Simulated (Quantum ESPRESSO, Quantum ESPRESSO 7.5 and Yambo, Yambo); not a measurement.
## Quasiparticle gap of SnS2 (1T monolayer) in Yambo

Aim: the G0W0 gap of SnS2 (1T monolayer) on PBE, step by step.

Program: Quantum ESPRESSO 7.5 and Yambo 5.3.0. Level of theory: PBE and many-body steps on it, plane waves. Results are calculated unless marked as measured.

Report form: the programs' logs are mostly left out.

### 1. The starting structure

The cell holds 3 atoms: 1 Sn and 2 S. Cell: a = 3.705 Å, b = 3.705 Å, c = 15.000 Å, α = 90.0°, β = 90.0°, γ = 120.0°. Vacuum lies along c.

The structure was relaxed with PBE. The runs that relaxed it are not among those shown.

### 2. Ground state

This step: Quantum ESPRESSO 7.5; DFT, PBE, plane waves, norm-conserving pseudopotentials.

The ground-state density comes first.

Input file pw.in:

```
&control
  calculation = 'scf'
  prefix = 'x'
  outdir = 'o'
  pseudo_dir = 'pseudo'
/
&system
  ibrav = 0
  nat = 3
  ntyp = 2
  ecutwfc = 84.0
  nbnd = 22
  force_symmorphic = .true.
/
&electrons
  conv_thr = 1e-10
  electron_maxstep = 80
  mixing_beta = 0.5
/
ATOMIC_SPECIES
  Sn 118.71 Sn.upf
  S 32.06 S.upf
CELL_PARAMETERS angstrom
  3.7049653997 0.0000000001 0.0000000000
  -1.8524826999 3.2085941562 0.0000000000
  0.0000000000 0.0000000000 15.0000000000
ATOMIC_POSITIONS crystal
  Sn 0.0000000000 0.0000000000 0.5000000000
  S 0.3333333333 0.6666666667 0.5986856622
  S 0.6666666667 0.3333333333 0.4013143378
K_POINTS automatic
  9 9 1 0 0 0
```

On the command line:

```sh
$ OMP_NUM_THREADS=1 mpirun -n 4 pw.x -nk 4 -in pw.in > pw.out
```

The job ended after 29 s (4 MPI ranks of Arm Neoverse V1, shared host; peak memory 0.63 GiB).

This step gave:

```yaml
total_energy: -6631.0029 eV
gap: 1.627 eV
k_of_the_valence_top: 0, 0.1111, 0
k_of_the_conduction_bottom: 0, 0.4444, 0
least_direct_gap: 1.844 eV
```

The gap is indirect, with the least direct gap 0.22 eV higher.

### 3. Bands along the symmetry lines

The cheap functional maps the bands first; the places of the edges decide which points the dearer methods must see.

Input file pw.in:

```
&control
  calculation = 'bands'
  prefix = 'x'
  outdir = 'o'
  pseudo_dir = 'pseudo'
/
&system
  ibrav = 0
  nat = 3
  ntyp = 2
  ecutwfc = 84.0
  nbnd = 23
  force_symmorphic = .true.
/
&electrons
  conv_thr = 1e-9
  electron_maxstep = 80
  diago_full_acc = .true.
  diago_thr_init = 5e-6
/
ATOMIC_SPECIES
  Sn 118.71 Sn.upf
  S 32.06 S.upf
CELL_PARAMETERS angstrom
  3.7049653997 0.0000000001 0.0000000000
  -1.8524826999 3.2085941562 0.0000000000
  0.0000000000 0.0000000000 15.0000000000
ATOMIC_POSITIONS crystal
  Sn 0.0000000000 0.0000000000 0.5000000000
  S 0.3333333333 0.6666666667 0.5986856622
  S 0.6666666667 0.3333333333 0.4013143378
K_POINTS crystal
  25
  0.00000000 0.00000000 0.00000000 1
  0.06250000 0.00000000 0.00000000 1
  0.12500000 0.00000000 0.00000000 1
  0.18750000 0.00000000 0.00000000 1
  0.25000000 0.00000000 0.00000000 1
  0.31250000 0.00000000 0.00000000 1
  0.37500000 0.00000000 0.00000000 1
  0.43750000 0.00000000 0.00000000 1
  0.50000000 0.00000000 0.00000000 1
  0.47916667 0.04166667 0.00000000 1
  0.45833333 0.08333333 0.00000000 1
  0.43750000 0.12500000 0.00000000 1
  0.41666666 0.16666666 0.00000000 1
  0.39583333 0.20833333 0.00000000 1
  0.37500000 0.25000000 0.00000000 1
  0.35416666 0.29166666 0.00000000 1
  0.33333333 0.33333333 0.00000000 1
  0.29166666 0.29166666 0.00000000 1
  0.25000000 0.25000000 0.00000000 1
  0.20833333 0.20833333 0.00000000 1
  0.16666666 0.16666666 0.00000000 1
  0.12500000 0.12500000 0.00000000 1
  0.08333333 0.08333333 0.00000000 1
  0.04166667 0.04166667 0.00000000 1
  0.00000000 0.00000000 0.00000000 1
```

Wall time 18 s (4 MPI ranks); peak memory 0.48 GiB; 72 s of CPU time.

Numbers from this step:

```
gap                        : 1.564 eV
k of the valence top       : 0.125, 0, 0
k of the conduction bottom : 0.5, 0, 0
least direct gap           : 1.797 eV
```

The gap is 1.564 eV, −0.064 eV from the run before at this level.

Electronic bands along the path, in eV, zero at the top of the highest filled band:

```tsv
point	band 14	band 15	band 16	band 17	band 18	band 19	band 20	band 21
Γ	-0.46	-0.46	-0.10	-0.10	2.30	3.80	5.40	5.40
halfway	-1.60	-1.51	-0.51	-0.06	2.53	4.88	6.21	6.35
M	-2.16	-1.90	-0.43	-0.23	1.56	4.80	6.41	6.43
halfway	-2.92	-2.21	-0.65	-0.39	2.30	5.80	6.20	6.68
K	-3.41	-2.99	-0.56	-0.56	2.64	6.18	6.18	7.45
halfway	-2.55	-1.20	-0.74	-0.27	2.81	5.53	5.91	6.33
Γ	-0.46	-0.46	-0.10	-0.10	2.30	3.80	5.40	5.40
```

### 4. Empty states on the mesh, 6×6×1 mesh, 100 bands

The sums over transitions need many empty states on a uniform mesh; this step solves for them.

Input file pw.in:

```
&control
  calculation = 'nscf'
  prefix = 'x'
  outdir = 'o'
  pseudo_dir = 'pseudo'
/
&system
  ibrav = 0
  nat = 3
  ntyp = 2
  ecutwfc = 84.0
  nbnd = 100
  force_symmorphic = .true.
/
&electrons
  conv_thr = 1e-9
  electron_maxstep = 80
  diago_full_acc = .true.
  diago_thr_init = 5e-6
/
ATOMIC_SPECIES
  Sn 118.71 Sn.upf
  S 32.06 S.upf
CELL_PARAMETERS angstrom
  3.7049653997 0.0000000001 0.0000000000
  -1.8524826999 3.2085941562 0.0000000000
  0.0000000000 0.0000000000 15.0000000000
ATOMIC_POSITIONS crystal
  Sn 0.0000000000 0.0000000000 0.5000000000
  S 0.3333333333 0.6666666667 0.5986856622
  S 0.6666666667 0.3333333333 0.4013143378
K_POINTS automatic
  6 6 1 0 0 0
```

Wall time 42 s (4 MPI ranks); peak memory 0.89 GiB; 2.8 min of CPU time.

Numbers from this step:

```
gap                                                           : 1.563 eV
k of the valence top                                          : 0, 0.1667, 0
k of the conduction bottom                                    : 0, -0.5, 0
least direct gap                                              : 1.797 eV
k points computed                                             : 7
lowest point of the top converged band, above the valence top : 34.55 eV
```

On this mesh the gap is 1.563 eV.

### 5. Conversion and set-up

This step: Yambo 5.3.0; conversion and set-up on PBE, plane waves, norm-conserving pseudopotentials.

The states are converted to the many-body program's format and the q mesh is built.

On the command line:

```sh
$ (cd o/x.save; p2y > p2y.log; mv SAVE ../..); yambo > setup.log
```

### 6. Screening and self-energy, 6×6×1 mesh, 100 bands, screening to 108.8 eV

Now the one-shot GW correction: screening in the RPA, then the self-energy of the levels asked for.

This step: G0W0 on PBE, plane waves, norm-conserving pseudopotentials.

Input file gw1.in:

```
HF_and_locXC
gw0
dyson
ppa
em1d
rim_cut
rim_w
RandQpts= 3000000
RandGvec= 100 RL
CUTGeo= "slab z"
RandGvecW= 9 RL
EXXRLvcs= 84 Ry
VXCRLvcs= 336 Ry
Chimod= "HARTREE"
% BndsRnXp
 1 | 100 |
%
NGsBlkXp= 8 Ry
% LongDrXp
 1 | 1 | 0 |
%
% GbndRnge
 1 | 100 |
%
DysSolver= "n"
ExtendOut
PPAPntXp= 27.21138 eV
% QPkrange
 1 | 7 | 10 | 22 |
%
```

On the command line:

```sh
$ OMP_NUM_THREADS=1 mpirun -n 4 yambo -F gw1.in -J gw1 -C gw1 > gw1.log
```

This step gave:

* G0W0 gap on the mesh: 3.117 eV
* starting gap on the mesh: 1.563 eV
* k of the valence top: 0, 0.1667, 0
* k of the conduction bottom: 0, -0.5, 0
* least direct G0W0 gap on the computed points: 3.400 eV
* Z at the valence top: 0.7560
* Z at the conduction bottom: 0.7826

The gap on the mesh goes from 1.56 eV to 3.12 eV, a correction of +1.55 eV. The start differs from the 1.63 eV found before because the two sample other k points.

Limits: finite bands, cutoff and mesh; no spin-orbit coupling. v1 is the top filled band, c1 the lowest empty one. The levels before and after the correction (eV, zero at the valence-band top of each column):

```tsv
	conduction bottom	valence top
Kohn-Sham	1.56	0.00
G0W0	3.12	0.00
```

```tsv
	level	energy (eV)
Kohn-Sham	(0 0.167 0) v3	-1.018
Kohn-Sham	(0 0.167 0) v2	-0.613
Kohn-Sham	(0 0.167 0) v1	0.000
Kohn-Sham	(0 0.167 0) c1	2.837
Kohn-Sham	(0 0.167 0) c2	4.634
Kohn-Sham	(0 0.167 0) c3	5.608
Kohn-Sham	(0 -0.5 0) v3	-1.901
Kohn-Sham	(0 -0.5 0) v2	-0.429
Kohn-Sham	(0 -0.5 0) v1	-0.234
Kohn-Sham	(0 -0.5 0) c1	1.563
Kohn-Sham	(0 -0.5 0) c2	4.796
Kohn-Sham	(0 -0.5 0) c3	6.413
G0W0	(0 0.167 0) v3	-1.112
G0W0	(0 0.167 0) v2	-0.844
G0W0	(0 0.167 0) v1	0.000
G0W0	(0 0.167 0) c1	4.515
G0W0	(0 0.167 0) c2	6.137
G0W0	(0 0.167 0) c3	7.165
G0W0	(0 -0.5 0) v3	-2.115
G0W0	(0 -0.5 0) v2	-0.613
G0W0	(0 -0.5 0) v1	-0.283
G0W0	(0 -0.5 0) c1	3.117
G0W0	(0 -0.5 0) c2	6.277
G0W0	(0 -0.5 0) c3	7.897
```

### 7. Where the time went

Times are wall times on the hardware named with each run, good to a factor of about two.

```tsv
step	time	memory (GiB)
ground state	29 s	0.63
bands along the symmetry lines	18 s	0.48
empty states on the mesh	42 s	0.89
```

### 8. Outcome

```yaml
pbe_gap: 1.56 eV, indirect
g0w0_gap_on_the_mesh: 3.12 eV
gw_settings: 6×6×1 mesh, 100 bands, screening to 108.8 eV, Godby-Needs plasmon pole
known_limits: not at the basis limit; no spin-orbit coupling
```

In words: G0W0 moves the gap on the mesh from 1.56 eV to 3.12 eV (+1.55 eV), with Z of 0.76 and 0.78 at the edges. The dearest step here is «screening and self-energy». Bands and cutoff are finite, so the gap is not at the basis limit. The miss can reach some tenths of an eV and take either sign; the mesh is an error of its own. The many-body steps are scalar-relativistic: spin-orbit coupling is not in them.

[Paths, hosts, dates, memory and timing lines, banners, echoed tables and standing remarks are left out of the program output.]

[Logs are printed without paths, hosts, clocks, repeated set-up lines and the standing remarks that a program may print on its own settings, such as how far it seeks lower states.]

[Runs of the session that timed out or met a known fault of the program may be left out.]

[Hosts, paths, dates, database ids (printed as entryN), source tags and the programs' standing remarks are cut or masked in the printed files.]
